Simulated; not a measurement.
## A hypothetical structure for Cu2Ni

Starting from a made-up structure for Cu2Ni, the aim is the relaxed cell, its shortest contacts and, where a second run follows, its electronic structure.

Main program and level: unnamed code; DFT, PBE, plane-wave PAW, files of the set soft_1, scalar-relativistic, ferromagnetic start, cell and ions relaxed at zero pressure; PAW set soft_1.

In doubt: warnings of the run leave room for a lower electronic state, so energies may not be the lowest and differences between runs may mislead.

## (1) The structure

Symmetry: Cmcm, No. 63, orthorhombic system. The conventional cell has a = 2.582 Å, b = 12.203 Å, c = 3.773 Å, α = 90.00°, β = 90.00°, γ = 90.00°. Cu has 6 Ni at 2.19 to 2.33 Å and 6 Cu at 2.48 to 2.61 Å nearest. Nearest to Cu lie 10 Cu at 2.38 to 2.61 Å and 2 Ni at 2.44 Å. Nearest to Ni lie 8 Cu at 2.19 to 2.44 Å and 2 Ni at 2.30 Å. Farther neighbours are not listed.

## (2) Relaxation of the guess

The guessed cell has no reason to be at equilibrium. It is relaxed with the atoms, within the space group of the guess.

The input, input.yaml:

```yaml
crystal:
  lattice:
    - [1.291, -6.1015, 0.0]
    - [1.291, 6.1015, 0.0]
    - [0.0, 0.0, 3.773]
  atoms:
    - { symbol: Cu, position: [0.9089, 0.0911, 0.75], spin: 0.6 }
    - { symbol: Cu, position: [0.223, 0.777, 0.75], spin: 0.6 }
    - { symbol: Cu, position: [0.777, 0.223, 0.25], spin: 0.6 }
    - { symbol: Cu, position: [0.0911, 0.9089, 0.25], spin: 0.6 }
    - { symbol: Ni, position: [0.5538, 0.4462, 0.75], spin: 1.0 }
    - { symbol: Ni, position: [0.4462, 0.5538, 0.25], spin: 1.0 }
magnetization:
  spin_polarized: true
kpoints:
  mp_grid: { grid: [10, 10, 7] }
scf:
  occupations: { method: fermi_dirac, width: 0.05 }
hamiltonian:
  xc: pbe
  pseudopotentials: { kind: paw, paw: { folder: soft_1 } }
relax:
  f_tol: 0.015
  max_steps: 70
  cell: {}
output:
  forces: true
  stress: true
```

Run with:

```
$ dft run input.yaml --threads 4 --pin off --max-ram 10240MiB --backend cpu --events-out ev --progress --plain --runs-dir out
```

Numbers of over 12 decimals in the logs are rounded to 6 here.

Output:

```text
basis.fft_grid_basis auto: the FFT boxes are laid along the combinations [[1, 1, 0], [0, 1, 0], [0, 0, 1]] of the cell's own vectors, 2.582, 6.237 and 3.773 Å long. The dense box has 18×45×27 points. Along the cell's own vectors, as sized, it would have 45×45×27, 2.50 times as many. Of the 8 symmetry operations that the crystal satisfies within crystal.symmetry.tolerance (time reversal apart; of a slab, those that ke [...]
Engine: dft, x86_64-unknown-linux-gnu
Pseudopotentials: kind: paw
Pseudopotential: Cu, paw, valence charge 19, recommended cutoff 420 eV (normal), soft_1/Cu.paw
Pseudopotential: Ni, paw, valence charge 18, recommended cutoff 420 eV (normal), soft_1/Ni.paw
Functional definition: PBE
  parameter kappa = 0.804
  parameter beta = 0.066725
  exchange = pbe_x(kappa = kappa, mu = beta*pi^2/3)
  correlation = pbe_c(beta = beta)
Crystal: 6 atoms, lattice volume = 59.440 Å³
Basis set: ecut = 420 eV, 1185 PW (Γ), FFT grids on a1+a2, a2, a3, exchange–correlation on 36×90×54 points (8 copies of the dense FFT grid, shifted against one another)
Bands: 70, of which v1, the nominal top of the filled ones, is band 56 counted from 1 (55 counted from 0)
Symmetry: 8 space group operations
Space group: Cmcm (ITA 63), of the structure as read, at distance tolerance 3.9e-5 Å
Magnetic group: BNS 63.457 (UNI 555), of the structure as read, at distance tolerance 3.9e-5 Å
k-points: 124 of 700
Non-local potential: Cu, projectors of the file, l = 0: 3, l = 1: 2, l = 2: 3, l = 3: 1
Non-local potential: Ni, projectors of the file, l = 0: 3, l = 1: 2, l = 2: 3, l = 3: 1
PAW form: soft (Blöchl's): semilocal exchange-correlation on the pseudo side does not see the compensation charge
PAW one-centre angular grid: Cu, 590 points (default); XC on 64 Gauss nodes
PAW one-centre angular grid: Ni, 590 points (default); XC on 64 Gauss nodes
Initial density: superposition of atomic densities (chi_scale 0.1, normalization cell)
Starting moments: Σ|m| = 4.4 μB on 6 of 6 sites
Initial wavefunctions: pseudopotential atomic-orbital guess
Functional: x = pbe(κ = 0.804, μ = 0.219515), c = pbe(β = 0.066725)
SCF iter   1: F=—  HF=-38178.061314 eV  |F-HF|=—  |Δ(HF+E_count)|=         —  Δρ=1.74e-1 (↑1.74e-1 ↓1.70e-1)  dr2=5.14e1  dr2_m=7.46e-1  M=1.526 μB ∫|m|=1.703 μB  β_m=0.30  ethr=3.10e-3  ⟨swp⟩=5.1  Hψ=54933  notcnv=0  defer=215
Mixer restart at iter 1: flushing history
preconditioner: auto → Kerker (q_TF=auto, 3.032 Å⁻¹)  [metal: Δε(μ)=0.000 eV  Ē_g=11.160 eV  σ=0.050 eV  W_gap=0.00  n_scr=30 (ndim 8)  ℏωp=38.5 eV  f_vac=0.000  D(μ)=8.17/eV (n_scr^D=118)]
spin=Collinear: Kerker preconditioning applied to the charge; magnetization (m = ρ↑ − ρ↓) channel mixes plain (no charge-response kernel on spin).
SCF iter   2: F=—  HF=-38177.534908 eV  |F-HF|=—  |Δ(HF+E_count)|=   5.26e-1  Δρ=4.44e-2 (↑4.44e-2 ↓3.79e-2)  dr2=3.73e0  dr2_m=4.14e-1  M=1.325 μB ∫|m|=1.528 μB  β_m=0.33  ethr=3.10e-3  ⟨swp⟩=3.0  Hψ=37568  notcnv=0  defer=1344
SCF iter   3: F=—  HF=-38177.362476 eV  |F-HF|=—  |Δ(HF+E_count)|=   1.72e-1  Δρ=6.01e-2 (↑4.56e-2 ↓6.01e-2)  dr2=8.19e0  dr2_m=4.58e-1  M=0.947 μB ∫|m|=1.180 μB  β_m=0.42  ethr=3.10e-3  ⟨swp⟩=2.1  Hψ=25372  notcnv=0  defer=1443
SCF iter   4: F=—  HF=-38178.142796 eV  |F-HF|=—  |Δ(HF+E_count)|=   7.80e-1  Δρ=3.12e-2 (↑2.92e-2 ↓3.12e-2)  dr2=1.82e0  dr2_m=2.21e-1  M=0.573 μB ∫|m|=0.780 μB  β_m=0.43  ethr=3.10e-3  ⟨swp⟩=2.8  Hψ=27023  notcnv=0  defer=1449
SCF iter   5: F=—  HF=-38178.116220 eV  |F-HF|=—  |Δ(HF+E_count)|=   2.66e-2  Δρ=3.24e-2 (↑2.37e-2 ↓3.24e-2)  dr2=2.17e0  dr2_m=1.65e-1  M=0.407 μB ∫|m|=0.621 μB  β_m=0.50  ethr=1.63e-3  ⟨swp⟩=2.0  Hψ=27575  notcnv=0  defer=1512
SCF iter   6: F=—  HF=-38178.131051 eV  |F-HF|=—  |Δ(HF+E_count)|=   1.48e-2  Δρ=2.35e-2 (↑9.18e-3 ↓2.35e-2)  dr2=6.46e-1  dr2_m=8.07e-2  M=0.367 μB ∫|m|=0.504 μB  β_m=0.48  ethr=1.63e-3  ⟨swp⟩=2.9  Hψ=26163  notcnv=0  defer=1512
SCF iter   7: F=—  HF=-38178.103833 eV  |F-HF|=—  |Δ(HF+E_count)|=         —  Δρ=2.31e-2 (↑2.31e-2 ↓6.33e-3)  dr2=1.41e-1  dr2_m=1.07e-1  M=0.088 μB ∫|m|=0.123 μB  β_m=0.48  ethr=5.77e-4  ⟨swp⟩=2.1  Hψ=27056  notcnv=0  defer=1495
Mixer restart at iter 7: flushing history
SCF iter   8: F=—  HF=-38178.098655 eV  |F-HF|=—  |Δ(HF+E_count)|=   5.18e-3  Δρ=1.07e-2 (↑9.87e-3 ↓1.07e-2)  dr2=2.80e-2  dr2_m=4.61e-2  M=0.053 μB ∫|m|=0.080 μB  β_m=0.65  ethr=1.26e-4  ⟨swp⟩=2.4  Hψ=24788  notcnv=0  defer=1495
SCF iter   9: F=—  HF=-38178.105589 eV  |F-HF|=—  |Δ(HF+E_count)|=   6.93e-3  Δρ=9.84e-3 (↑9.84e-3 ↓3.66e-3)  dr2=5.39e-2  dr2_m=1.18e-2  M=0.030 μB ∫|m|=0.048 μB  β_m=0.75  ethr=2.50e-5  ⟨swp⟩=2.2  Hψ=35369  notcnv=0  defer=1486
SCF iter  10: F=—  HF=-38178.102070 eV  |F-HF|=—  |Δ(HF+E_count)|=   3.52e-3  Δρ=6.00e-3 (↑5.78e-3 ↓6.00e-3)  dr2=5.29e-2  dr2_m=9.66e-5  M=0.003 μB ∫|m|=0.010 μB  β_m=0.68  ethr=2.50e-5  ⟨swp⟩=2.0  Hψ=33893  notcnv=0  defer=1487
SCF iter  11: F=—  HF=-38178.098774 eV  |F-HF|=—  |Δ(HF+E_count)|=   3.30e-3  Δρ=4.61e-3 (↑4.07e-3 ↓4.61e-3)  dr2=3.40e-2  dr2_m=4.12e-5  M=0.002 μB ∫|m|=0.006 μB  β_m=0.54  ethr=2.50e-5  ⟨swp⟩=2.0  Hψ=27743  notcnv=0  defer=1483
SCF iter  12: F=—  HF=-38178.094756 eV  |F-HF|=—  |Δ(HF+E_count)|=   4.02e-3  Δρ=1.57e-3 (↑1.00e-3 ↓1.57e-3)  dr2=3.36e-3  dr2_m=6.46e-5  M=0.002 μB ∫|m|=0.005 μB  β_m=0.57  ethr=2.50e-5  ⟨swp⟩=2.0  Hψ=21726  notcnv=0  defer=1483
SCF iter  13: F=—  HF=-38178.094643 eV  |F-HF|=—  |Δ(HF+E_count)|=   1.13e-4  Δρ=7.77e-4 (↑5.60e-4 ↓7.77e-4)  dr2=1.61e-3  dr2_m=1.73e-5  M=0.001 μB ∫|m|=0.004 μB  β_m=0.49  ethr=3.00e-6  ⟨swp⟩=2.0  Hψ=23386  notcnv=0  defer=1483
SCF iter  14: F=—  HF=-38178.094532 eV  |F-HF|=—  |Δ(HF+E_count)|=   1.12e-4  Δρ=1.13e-4 (↑9.95e-5 ↓1.13e-4)  dr2=4.22e-5  dr2_m=2.98e-6  M=-0.001 μB ∫|m|=0.001 μB  β_m=0.75  ethr=1.43e-6  ⟨swp⟩=1.0  Hψ=17360  notcnv=0  defer=1483
SCF iter  15: F=—  HF=-38178.094535 eV  |F-HF|=—  |Δ(HF+E_count)|=   3.33e-6  Δρ=6.67e-5 (↑4.50e-5 ↓6.67e-5)  dr2=1.04e-5  dr2_m=2.76e-7  M=-0.000 μB ∫|m|=0.000 μB  β_m=0.87  ethr=3.77e-8  ⟨swp⟩=2.3  Hψ=22934  notcnv=0  defer=1483
SCF iter  16: F=—  HF=-38178.094536 eV  |F-HF|=—  |Δ(HF+E_count)|=   7.86e-7  Δρ=3.97e-5 (↑2.80e-5 ↓3.97e-5)  dr2=1.44e-6  dr2_m=4.65e-8  M=0.000 μB ∫|m|=0.000 μB  β_m=0.90  ethr=9.25e-9  ⟨swp⟩=2.0  Hψ=28018  notcnv=0  defer=1483
SCF iter  17: F=—  HF=-38178.094536 eV  |F-HF|=—  |Δ(HF+E_count)|=   3.67e-8  Δρ=7.61e-6 (↑7.61e-6 ↓6.81e-6)  dr2=1.01e-7  dr2_m=1.73e-10  M=-0.000 μB ∫|m|=0.000 μB  β_m=0.95  ethr=1.28e-9  ⟨swp⟩=2.0  Hψ=20720  notcnv=0  defer=1483
[...]
relax step   9: F+E_penalty+E_count = -38180.02399117 eV  Δ(F+E_penalty+E_count) = -1.797e-2 eV  max|allowed force component| = 9.790e-4 eV/Å  Δτ_max = 0.0000 Å  P = +0.485 GPa  Ω = 69.065 Å³  stress off target by 9.40e-1 GPa  SCF on the basis re-selected at this cell (its energy is not comparable with the rows above)  (15 SCF iters)
relax step  10: F+E_penalty+E_count = -38180.02476043 eV  Δ(F+E_penalty+E_count) = -7.693e-4 eV  max|allowed force component| = 1.083e-3 eV/Å  Δτ_max = 0.0030 Å  P = +0.064 GPa  Ω = 69.248 Å³  energy of the carried Pulay correction = -1.283e-4 eV  (18 SCF iters, accepted)
relax step  11: F+E_penalty+E_count = -38180.02475623 eV  Δ(F+E_penalty+E_count) = +4.197e-6 eV  max|allowed force component| = 5.118e-5 eV/Å  Δτ_max = 0.0005 Å  P = +0.001 GPa  Ω = 69.276 Å³  energy of the carried Pulay correction = -1.482e-4 eV  (16 SCF iters, accepted)
iter 1 solved again at ethr=8.52e-9 eV; its pass at ethr=3.10e-3 eV (dr2=9.54e-6 eV) is discarded
SCF iter   1: F=—  HF=-38180.024407 eV  |F-HF|=—  |Δ(HF+E_count)|=         —  Δρ=2.61e-4 (↑2.61e-4 ↓2.61e-4)  dr2=3.95e-6  dr2_m=2.34e-15  M=0.000 μB ∫|m|=0.000 μB  β_m=0.65  ethr=8.52e-9  ⟨swp⟩=3.2  Hψ=105954  notcnv=0
preconditioner: auto → Kerker (q_TF=auto, 2.555 Å⁻¹)  [metal: Δε(μ)=0.003 eV  Ē_g=10.688 eV  σ=0.050 eV  W_gap=0.01  n_scr=18 (ndim 8)  ℏωp=35.7 eV  f_vac=0.000  D(μ)=4.50/eV (n_scr^D=50)]
spin=Collinear: Kerker preconditioning applied to the charge; magnetization (m = ρ↑ − ρ↓) channel mixes plain (no charge-response kernel on spin).
SCF iter   2: F=—  HF=-38180.024822 eV  |F-HF|=—  |Δ(HF+E_count)|=   4.15e-4  Δρ=9.44e-5 (↑9.44e-5 ↓9.44e-5)  dr2=6.68e-7  dr2_m=3.81e-15  M=0.000 μB ∫|m|=0.000 μB  β_m=0.65  ethr=3.53e-9  ⟨swp⟩=1.0  Hψ=17360  notcnv=0
SCF iter   3: F=—  HF=-38180.024883 eV  |F-HF|=—  |Δ(HF+E_count)|=   6.13e-5  Δρ=2.09e-5 (↑2.09e-5 ↓2.09e-5)  dr2=5.73e-7  dr2_m=1.52e-14  M=0.000 μB ∫|m|=0.000 μB  β_m=0.46  ethr=5.96e-10  ⟨swp⟩=2.0  Hψ=27718  notcnv=0
SCF iter   4: F=—  HF=-38180.024883 eV  |F-HF|=—  |Δ(HF+E_count)|=   2.27e-7  Δρ=1.38e-6 (↑1.38e-6 ↓1.38e-6)  dr2=3.92e-9  dr2_m=1.27e-14  M=0.000 μB ∫|m|=0.000 μB  β_m=0.54  ethr=5.11e-10  ⟨swp⟩=2.0  Hψ=24128  notcnv=0
SCF iter   5: F=—  HF=-38180.024886 eV  |F-HF|=—  |Δ(HF+E_count)|=   2.30e-6  Δρ=1.33e-6 (↑1.33e-6 ↓1.33e-6)  dr2=3.98e-9  dr2_m=2.06e-14  M=0.000 μB ∫|m|=0.000 μB  β_m=0.54  ethr=3.50e-12  ⟨swp⟩=2.0  Hψ=30917  notcnv=0
SCF iter   6: F=—  HF=-38180.024886 eV  |F-HF|=—  |Δ(HF+E_count)|=  1.02e-10  Δρ=8.92e-7 (↑8.87e-7 ↓8.92e-7)  dr2=1.61e-9  dr2_m=9.53e-15  M=0.000 μB ∫|m|=0.000 μB  β_m=0.77  ethr=3.50e-12  ⟨swp⟩=2.2  Hψ=24970  notcnv=0
SCF iter   7: F=—  HF=-38180.024886 eV  |F-HF|=—  |Δ(HF+E_count)|=   2.17e-9  Δρ=7.53e-7 (↑7.53e-7 ↓7.47e-7)  dr2=1.36e-9  dr2_m=1.01e-13  M=0.000 μB ∫|m|=0.000 μB  β_m=0.72  ethr=1.43e-12  ⟨swp⟩=2.0  Hψ=29651  notcnv=0
SCF iter   8: F=—  HF=-38180.024886 eV  |F-HF|=—  |Δ(HF+E_count)|=  2.40e-10  Δρ=3.58e-7 (↑3.47e-7 ↓3.58e-7)  dr2=5.11e-10  dr2_m=4.72e-14  M=0.000 μB ∫|m|=0.000 μB  β_m=0.68  ethr=1.21e-12  ⟨swp⟩=2.6  Hψ=26828  notcnv=0
SCF iter   9: F=—  HF=-38180.024886 eV  |F-HF|=—  |Δ(HF+E_count)|=  2.91e-11  Δρ=1.41e-7 (↑1.38e-7 ↓1.41e-7)  dr2=1.07e-10  dr2_m=2.27e-13  M=0.000 μB ∫|m|=0.000 μB  β_m=0.84  ethr=1.00e-12  ⟨swp⟩=2.0  Hψ=19565  notcnv=0
SCF iter  10: F=—  HF=-38180.024886 eV  |F-HF|=—  |Δ(HF+E_count)|=  1.46e-11  Δρ=1.00e-7 (↑1.00e-7 ↓5.56e-8)  dr2=9.06e-12  dr2_m=7.35e-13  M=0.000 μB ∫|m|=0.000 μB  β_m=0.92  ethr=1.00e-12  ⟨swp⟩=1.0  Hψ=17360  notcnv=0
SCF iter  11: F=—  HF=-38180.024886 eV  |F-HF|=—  |Δ(HF+E_count)|=  2.18e-11  Δρ=1.95e-7 (↑1.95e-7 ↓1.80e-7)  dr2=9.27e-11  dr2_m=4.41e-14  M=0.000 μB ∫|m|=0.000 μB  β_m=0.96  ethr=1.00e-12  ⟨swp⟩=1.0  Hψ=17360  notcnv=0
SCF iter  12: F=-38180.024886 eV  HF=-38180.024886 eV  |F-HF|=2.18e-11  |Δ(HF+E_count)|=  1.46e-11  Δρ=9.09e-8 (↑6.44e-8 ↓9.09e-8)  dr2=1.56e-11  dr2_m=1.33e-13  M=0.000 μB ∫|m|=0.000 μB  ethr=1.00e-12  ⟨swp⟩=2.0  Hψ=48336  notcnv=0
the starting moments were not kept: the SCF closed with an absolute magnetisation of 4.9e-6 μB, where they sum to 4.4 μB in size (6 sites). That is at most 0.1 of that sum. Measured as dr2_m measures the in/out step, that magnetisation stands 2.7e-11 eV from none, at or under the dr2_threshold of 6.0e-11 eV: it is no larger than a step whose dr2_m would equal this threshold.
SCF 12 converged in 12 iterations: F = -38180.024886 eV  dr2 = 1.56e-11
relax step  12: F+E_penalty+E_count = -38180.02488575 eV  Δ(F+E_penalty+E_count) = -1.295e-4 eV  max|allowed force component| = 7.935e-5 eV/Å  Δτ_max = 0.0000 Å  P = -0.005 GPa  Ω = 69.276 Å³  stress off target by 8.09e-3 GPa  SCF on the basis re-selected at this cell (its energy is not comparable with the rows above)  (12 SCF iters)
basis re-selected at this cell: Δ(F+E_penalty+E_count) = -1.295e-4 eV, ΔP = -0.006 GPa vs the last step (what re-selecting the basis moved, of the pressure what is left beyond the Pulay correction that the steps carried, after the strain that the cell walked since its last selection, with what the two solves' SCF thresholds leave and, on support functions, any second-order correction that the steps lacked; it is no m [...]
SCF converged after 12 iterations
Magnetization: 0.0000 μB (56.0000 up, 56.0000 down)
Absolute magnetization: 0.0000 μB (∫|ρ↑−ρ↓|, with the PAW one-centre terms)
Spin contamination: 0.0000 ħ² per cell (⟨S²⟩ above its minimum at these occupations)
Per-site moments (μB) at R_I (Å): [(4.952208252573464e-8, 1.030890), (-4.305931818678504e-8, 1.038782), (-4.3059318974797164e-8, 1.038782), (4.952208292450186e-8, 1.030890), (2.14236723493238e-6, 1.030890), (2.142367234733671e-6, 1.030890)]
Free energy (F): -38180.024886 eV
Harris-Foulkes:  -38180.024886 eV  (|F-HF|=2.18e-11)
Internal energy: -38179.987785 eV  (E = F + TS)
E sigma→0 (E₀):  -38180.006336 eV
Entropy (-TS):   -0.037100 eV (-6.183 meV/atom)
Fermi energy:    16.585405 eV
--- Per-component energies (eV) ---
  E_band       = -2049.173425
  E_kinetic    = 1727.304473
  E_local      = -23540.873370  (includes V_loc(G=0)·N_el)
  E_nonlocal   = 3323.082404
  E_hartree    = 10626.469438
  E_xc         = -501.466871
  E_vxc        = -647.265832  (∫ρ·V_xc dr)
  E_paw        = -10573.851858  (= ΣΔE_a)
  E_vpaw       = -4164.365644  (= ΣTr[D̂ρ^β])
  E_aug_tail   = 0.005495  (compensation charges beyond the density's cutoff)
  E_ewald      = -19240.657496
  E_smearing   = -0.037100  (= −TS)
  E_closure    = -0.000000  (closes the sum)
  Σ components = -38180.024886   (vs F -38180.024886, Δ=0.00e0)
--- Forces (eV/Å), atoms counted from 1 ---
  atom   1  Cu     0.00000000    -0.00007935     0.00000000
  atom   2  Cu     0.00000000     0.00002001     0.00000000
  atom   3  Cu    -0.00000000    -0.00002001     0.00000000
  atom   4  Cu    -0.00000000     0.00007935     0.00000000
  atom   5  Ni     0.00000000    -0.00000706     0.00000000
  atom   6  Ni    -0.00000000     0.00000706     0.00000000
  max |Σ_I F_I| component: 3.47e-18 eV/Å
--- Stress (GPa, compression-positive) ---
       -0.003788       0.000000       0.000000
        0.000000      -0.008086      -0.000000
        0.000000      -0.000000      -0.003138
  P = ⅓ Tr σ = -0.0050 GPa (-0.050 kbar)
--- Relaxed structure (10 steps of the walk, 10 accepted, 2 SCFs on fresh bases) ---
  F+E_penalty+E_count = -38180.02488575 eV   max|allowed force component| = 7.935e-5 eV/Å   (the final SCF, on the basis selected at the relaxed cell)
  cell:  # Å, volume = 69.2761 Å³
    - [1.268078, -6.564707, 0.0]
    - [1.268078, 6.564707, 0.0]
    - [0.0, 0.0, 4.160947]
  atoms:
    - { symbol: Cu, position: [0.890455, 0.109545, 0.75] }
    - { symbol: Cu, position: [0.220188, 0.779812, 0.75] }
    - { symbol: Cu, position: [0.779812, 0.220188, 0.250000] }
    - { symbol: Cu, position: [0.109545, 0.890455, 0.250000] }
    - { symbol: Ni, position: [0.554477, 0.445523, 0.75] }
    - { symbol: Ni, position: [0.445523, 0.554477, 0.250000] }
```

The job ended after 5.1 min (4 threads of Intel Xeon Platinum 8375C at 2.90GHz (Ice Lake), shared host; peak memory 1.2 GiB; 19 min of CPU time).

The steps of the relaxation:

```csv
step,energy less that of the first step (eV),largest force component (eV/Å),pressure (GPa),volume (Å³)
1,0.0000,3.3126,44.19,59.44
2,-1.1742,1.8633,21.58,63.45
3,-1.7878,0.6668,4.82,67.71
4,-1.9037,0.1168,-0.23,69.12
5,-1.9110,0.0329,0.15,69.00
6,-1.9114,0.0041,-0.15,69.12
7,-1.9115,0.0027,0.04,69.05
8,-1.9115,0.0000,0.00,69.06
9*,-1.9295,0.0010,0.48,69.06
10,-1.9302,0.0011,0.06,69.25
11,-1.9302,0.0001,0.00,69.28
12*,-1.9304,0.0001,-0.01,69.28
```

Relaxation steps marked * repeat the geometry before them on a plane-wave basis chosen anew for their cell, so energy and pressure can jump there.

The run keeps the 8 symmetry operations that it works with, so distortions that break them were not tested.

| conventional cell, symmetrised | before | after | change |
| --- | --- | --- | --- |
| a (Å) | 2.582 | 2.536 | -1.8 % |
| b (Å) | 12.203 | 13.129 | +7.6 % |
| c (Å) | 3.773 | 4.161 | +10.3 % |
| volume (Å³/atom) | 9.91 | 11.55 | +16.5 % |

The atoms that moved most (Å, as changes of fractional coordinates times the final cell):

```csv
atom,dx,dy,dz,length
Cu1,0.000,0.242,0.000,0.242
Cu4,0.000,-0.242,0.000,0.242
Cu2,0.000,0.037,0.000,0.037
Cu3,0.000,-0.037,0.000,0.037
Ni6,0.000,0.009,0.000,0.009
Ni5,0.000,-0.009,0.000,0.009
```

Final coordinates:

```xyz
6
Lattice="1.2681 -6.5647 0.0000 1.2681 6.5647 0.0000 0.0000 0.0000 4.1609" Properties=species:S:1:pos:R:3 pbc="T T T"
Cu    1.2681   -5.1264    3.1207
Cu    1.2681    3.6738    3.1207
Cu    1.2681   -3.6738    1.0402
Cu    1.2681    5.1264    1.0402
Ni    1.2681   -0.7152    3.1207
Ni    1.2681    0.7152    1.0402
```

Numbers from this step:

- free energy: -38180.0249 eV
- energy at zero smearing: -38180.0063 eV
- smearing term TS: 0.03710 eV
- Fermi energy: 16.59 eV
- electrons: 112
- symmetry operations: 8
- pressure: -0.005004 GPa

The shortest distance of each pair, which need not be the same contact before and after:

```
 pair  guess (Å)  relaxed (Å)
Cu–Ni      2.189        2.499
Ni–Ni      2.298        2.525
Cu–Cu      2.379        2.536
```

The relaxation ends with a largest force component of 7.9e-5 eV/Å and a pressure of -0.01 GPa. The starting moments have collapsed: the run ends non-magnetic.

## (3) Results

```
space group, relaxed : Cmcm
conventional cell    : a = 2.536, b = 13.129, c = 4.161 Å; α = 90.0°, β = 90.0°, γ = 90.0°
volume per atom      : 11.55 Å³ (guess 9.91)
total moment         : 0.00 μB in the cell of 6 atoms
```

**Reading.** Cu2Ni relaxes to Cmcm with a = 2.536, b = 13.129 and c = 4.161 Å. The guessed volume was 14 % too small. The space group Cmcm was held in the relaxation, so the end point is a stationary structure within it and may be a saddle against distortions or other arrangements. The moments died out from this one start and weren't seeded again at the relaxed cell. The electronic state may lie above the lowest one. Mesh and cutoff weren't tested. A vector of the cell changed its length by 10 %, more than the volume shows. No dispersion term is used, so weakly bound directions may come out too long. Nothing here tests whether the compound is stable against decomposition.

[Logs are printed without paths, hosts, clocks, repeated set-up lines and the standing remarks that a program may print on its own settings, such as how far it seeks lower states.]

[Hosts, paths, dates, database ids (printed as entryN), source tags and the programs' standing remarks are cut or masked in the printed files.]
